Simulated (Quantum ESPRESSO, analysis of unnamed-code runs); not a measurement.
Some values are withheld and marked by numbers in brackets.

## Vibrations at B_Si in SiC (F-43m) from displaced atoms (Quantum ESPRESSO)

The cell holds 32 atoms: 15 Si, 1 B and 16 C. Cell: a = 7.583 Å, b = 7.583 Å, c = 7.583 Å, α = 109.5°, β = 109.5°, γ = 109.5°. It derives from SiC. Nearest the centre at fractional (0.250, 0.250, 0.500): B6 at 0.01 Å, C23 at 1.78 Å, C22 at 1.78 Å, C17 at 1.78 Å, C26 at 1.79 Å, Si3 at 3.05 Å, Si2 at 3.05 Å, Si13 at 3.05 Å. The cell carries charge −1.

- method: Quantum ESPRESSO plane-wave DFT, PBE, GBRV 1.5 PBE potentials; relaxation of all atoms of a defect supercell at fixed charge in a uniform background (and 2 further levels or steps)
- program: Quantum ESPRESSO 7.5 and analysis of the unnamed code runs 0.2.0
- settings of one run: cutoff 612.256 eV, 72 bands, valence C: 4.0, B: 3.0, Si: 4.0 e, potential kinds C: us, B: us, Si: us
- cost: 31 runs, 4.9 min in all on 4 MPI ranks of Arm Neoverse V1, shared host (the runs of this entry)
- notes: The cell carries charge −1 in a uniform background. Limits: harmonic modes at zero temperature, one cell at the zone centre, and PBE’s own bond lengths, which move frequencies by a few per cent; hydrogen in a bridge or a short hydrogen bond is strongly anharmonic, and modes on the outer displaced atoms depend on the cut.
- atoms displaced: 5
- highest modes: [1]
- highest mode lies on: 4 C atoms, share 0.80

Q: Give the missing entries.

[1] highest modes (Si15BC16 (B_Si)): 794 (3 modes), 716 (2 modes), 670, 667 (3 modes) cm⁻¹. The highest mode lies at 794 cm⁻¹, with a share of 0.80 on 4 C atoms.

[Hosts, paths, dates, database ids (printed as entryN), source tags and the programs' standing remarks are cut or masked in the printed files.]
